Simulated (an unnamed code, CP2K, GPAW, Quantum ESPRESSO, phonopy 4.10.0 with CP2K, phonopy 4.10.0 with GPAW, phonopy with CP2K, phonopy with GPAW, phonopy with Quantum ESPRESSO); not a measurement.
# VInS3 (Pm-3m): modes at Γ in several programs, part 2 of 2

Is this structure of VInS3 (Pm-3m) stable at the zone centre, and do the programs agree?

Quantum ESPRESSO 7.5; DFT LDA, plane waves, GBRV ultrasoft pseudopotentials (first level; the others are named where they enter).

So far, highest optical zone-centre mode (no LO-TO term) (cm⁻¹): step 5 (force constants by phonopy, Quantum ESPRESSO LDA (own cell)) 353; step 8 (force constants by phonopy, GPAW LDA (own cell)) 348; step 12 (force constants by phonopy, CP2K LDA DZVP-MOLOPT-SR-GTH (own cell)) 352.

The structure was built from a prototype and need not be the compound's stable phase.

### 13. The two compared: Quantum ESPRESSO LDA GBRV ultrasoft 40 (own cell) and CP2K LDA DZVP-MOLOPT-SR-GTH 800 (own cell)

Worked out from the results:

```yaml
root_mean_square_difference: 5.56 cm⁻¹
largest_difference: 9.45 cm⁻¹
```

Optical modes, paired by symmetry label. Frequencies side by side, by row:

```tsv
q (reciprocal lattice)	mode	Quantum ESPRESSO LDA GBRV ultrasoft 40 (own cell) (cm⁻¹)	CP2K LDA DZVP-MOLOPT-SR-GTH 800 (own cell) (cm⁻¹)
0 0 0	1	-73.26	-69.13
0 0 0	2	-73.26	-69.13
0 0 0	3	-73.26	-69.13
0 0 0	7	61.66	65.74
0 0 0	8	61.66	65.74
0 0 0	9	61.66	65.74
0 0 0	10	67.16	76.61
0 0 0	11	67.16	76.61
0 0 0	12	67.16	76.61
0 0 0	13	352.9	352
0 0 0	14	352.9	352
0 0 0	15	352.9	352
```

The largest difference on the solved modes is 9.4 cm⁻¹, 2.7 % of the first level's highest frequency, on a mode that goes from 67 to 77 cm⁻¹.

### 14. Forces on displaced atoms, GPAW LDA dzp

Atomic orbitals (dzp) on a grid make a smaller and less complete basis than plane waves.

This step: DFT LDA, scalar-relativistic, numerical atomic orbitals (dzp), GPAW PAW setups (GPAW 26.7.0).

forces.py reads:

```python
import os
import numpy as np
from ase.io import read, write
from gpaw import GPAW, FermiDirac
from glob import glob
from ase.parallel import parprint, world

def calculator(label):
    return GPAW(mode='lcao', basis='dzp', h=0.14, xc='LDA', kpts={'size': (8, 8, 8), 'gamma': True},
                occupations=FermiDirac(0.1), convergence={'density': 1e-7}, maxiter=200, txt=label + '.txt')

forces = []
for name in sorted(glob('POSCAR-*')):
    atoms = read(name, format='vasp')
    atoms.calc = calculator(name.replace('POSCAR', 'disp'))
    forces.append(atoms.get_forces())
    parprint(name, 'energy', round(atoms.get_potential_energy(), 6), 'eV  largest force', round(float(abs(forces[-1]).max()), 5), 'eV/A', flush=True)
if world.rank == 0:
    np.save('forces.npy', np.array(forces))
```

POSCAR reads:

```
In V  S 
 1.0000000000000000
     4.5404049999999971    0.0000000000000000    0.0000000000000000
     0.0000000000000000    4.5404049999999971    0.0000000000000000
     0.0000000000000000    0.0000000000000000    4.5404049999999971
 In  V   S  
   1   1   3
Direct
  0.0000000000000000  0.0000000000000000  0.0000000000000000
  0.4999999999999999  0.4999999999999999  0.4999999999999999
  0.4999999999999999  0.4999999999999999  0.0000000000000000
  0.4999999999999999  0.0000000000000000  0.4999999999999999
  0.0000000000000000  0.4999999999999999  0.4999999999999999
```

displace.py reads:

```python
import phonopy
from phonopy.interface.calculator import read_crystal_structure, write_supercells_with_displacements

cell, info = read_crystal_structure('POSCAR', interface_mode='vasp')
ph = phonopy.Phonopy(cell, supercell_matrix=[1, 1, 1], primitive_matrix='P')
ph.generate_displacements(distance=0.02)
write_supercells_with_displacements('vasp', ph.supercell, ph.supercells_with_displacements)
ph.save('phonopy_disp.yaml')
print(len(ph.supercells_with_displacements), 'displaced supercells of', len(ph.supercell), 'atoms')
```

Run with:

```bash
$ python displace.py
$ mpirun -n 4 gpaw python forces.py
```

Numbers from this step:

```yaml
net_force_left_over_by_displaced_cell: 0.00927, 0.00184, 0.00769 eV/Å
```

The largest force components lie between 0.017 and 0.19 eV/Å. The forces don't sum to zero: up to 0.0093 eV/Å is left over, a ripple of the grid that the frequencies inherit.

### 15. From forces to phonons, GPAW LDA dzp

phonons.py reads:

```python
import numpy as np
import phonopy

ph = phonopy.load('phonopy_disp.yaml', produce_fc=False, is_nac=False)
f = np.load('forces.npy')
ph.forces = f - f.mean(axis=1, keepdims=True)
ph.produce_force_constants()
ph.symmetrize_force_constants()
ph.run_qpoints([[0, 0, 0]])
print('THz', np.round(ph.qpoints.frequencies[0], 3))
ph.set_irreps([0, 0, 0], degeneracy_tolerance=0.05)
ph.show_irreps()
```

Run with:

```bash
$ python phonons.py
```

Worked out from the results:

```
highest optical zone-centre mode (no LO-TO term) : 381.1 cm⁻¹
lowest optical zone-centre mode                  : -69.45 cm⁻¹
```

No LO-TO term; unit eigenvectors of the mass-weighted matrix. Modes at Γ, with each element's share of the kinetic energy (negative means imaginary):

```tsv
mode	frequency (cm⁻¹)	symmetry	In %	V %	S %
1	-69.5	T1u	22	10	67
2	-69.5	T1u	22	10	67
3	-69.5	T1u	22	10	67
4	0.0	T1u	44	19	37
5	0.0	T1u	44	19	37
6	0.0	T1u	44	19	37
7	52.5	T1u	34	57	9
8	52.5	T1u	34	57	9
9	52.5	T1u	34	57	9
10	94.4	T2u	0	0	100
11	94.4	T2u	0	0	100
12	94.4	T2u	0	0	100
13	381.1	T1u	0	13	87
14	381.1	T1u	0	13	87
15	381.1	T1u	0	13	87
```

The highest optical mode goes from 353 cm⁻¹ in the first level to 381 cm⁻¹ in the same cell.

### 16. Side by side: Quantum ESPRESSO LDA GBRV ultrasoft 40 (own cell) and GPAW LDA dzp

Numbers from this step:

```
root-mean-square difference : 20.23 cm⁻¹
largest difference          : 28.21 cm⁻¹
```

Optical modes, paired by symmetry label. Frequencies side by side, by row:

```tsv
q (reciprocal lattice)	mode	Quantum ESPRESSO LDA GBRV ultrasoft 40 (own cell) (cm⁻¹)	GPAW LDA dzp (cm⁻¹)
0 0 0	1	-73.26	-69.45
0 0 0	2	-73.26	-69.45
0 0 0	3	-73.26	-69.45
0 0 0	7	61.66	52.51
0 0 0	8	61.66	52.51
0 0 0	9	61.66	52.51
0 0 0	10	67.16	94.41
0 0 0	11	67.16	94.41
0 0 0	12	67.16	94.41
0 0 0	13	352.9	381.1
0 0 0	14	352.9	381.1
0 0 0	15	352.9	381.1
```

The largest difference on the solved modes is 28.2 cm⁻¹, 8.0 % of the first level's highest frequency, on a mode that goes from 353 to 381 cm⁻¹.

### 17. All levels side by side

Results are set side by side.

Optical modes at the zone centre, no LO-TO term. Levels:

```tsv
level	volume (Å³/atom)	highest (cm⁻¹)	median (cm⁻¹)	lowest optical (cm⁻¹)	imaginary modes
Quantum ESPRESSO LDA GBRV ultrasoft 40 (own cell)	18.72	352.9	64.4	-73.3	3
GPAW LDA 600 (own cell)	18.74	347.7	61.6	-78.8	3
CP2K LDA DZVP-MOLOPT-SR-GTH 800 (own cell)	18.86	352	71.2	-69.1	3
GPAW LDA dzp	18.72	381.1	73.5	-69.5	3
```

The highest mode spans 347.7 to 381.1 cm⁻¹ over the rows.

### 18. Outcome

```
space group after relaxation                                                       : Pm-3m
highest and lowest optical mode, Quantum ESPRESSO LDA GBRV ultrasoft 40 (own cell) : 353 and -73 cm⁻¹
highest and lowest optical mode, GPAW LDA 600 (own cell)                           : 348 and -79 cm⁻¹
highest and lowest optical mode, CP2K LDA DZVP-MOLOPT-SR-GTH 800 (own cell)        : 352 and -69 cm⁻¹
highest and lowest optical mode, GPAW LDA dzp                                      : 381 and -70 cm⁻¹
highest optical zone-centre mode (no LO-TO term) (first level)                     : 352.9 cm⁻¹
```

With Quantum ESPRESSO LDA the optical modes of VInS3 at the zone centre run from 73i to 353 cm⁻¹, so the structure is a saddle point at this level. In the first level's cell, GPAW LDA dzp misses Quantum ESPRESSO LDA GBRV ultrasoft 40 by 5.7 % of its highest frequency (root mean square). Each in its own relaxed cell, GPAW LDA 600 misses Quantum ESPRESSO LDA GBRV ultrasoft 40 by 1.2 %, and CP2K LDA DZVP-MOLOPT-SR-GTH 800, the farthest, misses it by 1.6 % of its highest frequency (root mean square). Of the further levels GPAW LDA 600 (own cell) and CP2K LDA DZVP-MOLOPT-SR-GTH 800 (own cell) stand closest, 2.5 % apart by the same measure. Imaginary modes count as negative numbers here; near zero a small change of the force constants moves a frequency far, so these shares overstate differences in soft modes and another measure could rank the levels otherwise. The forces of GPAW LDA dzp don't sum to zero, a ripple of the grid, which takes part in the differences above. Every level has imaginary modes at the zone centre, so this structure is a saddle point. These are harmonic frequencies at zero temperature: anharmonic shifts and linewidths and thermal expansion are left out. In a metal the frequencies hang on the k mesh and the smearing, most of all near Kohn anomalies. The runs are without spin polarisation, although the cell has an odd electron count or an open d or f shell, so a magnetic state was not tested. The unnamed code's run uses PAW files made for PBE under another functional. The structure is a hypothetical one, built on a prototype. The electrons are smeared by 0.0999611 and 0.1 eV in the forces, which acts like an electron temperature; in a metal or semimetal, modes can move by several per cent with it and with the k mesh.

[Host names and launcher messages were left out of these logs when they were recorded.]

[Logs are printed without paths, hosts, clocks, repeated set-up lines and the standing remarks that a program may print on its own settings, such as how far it seeks lower states.]

[Hosts, paths, dates, database ids (printed as entryN), source tags and the programs' standing remarks are cut or masked in the printed files.]
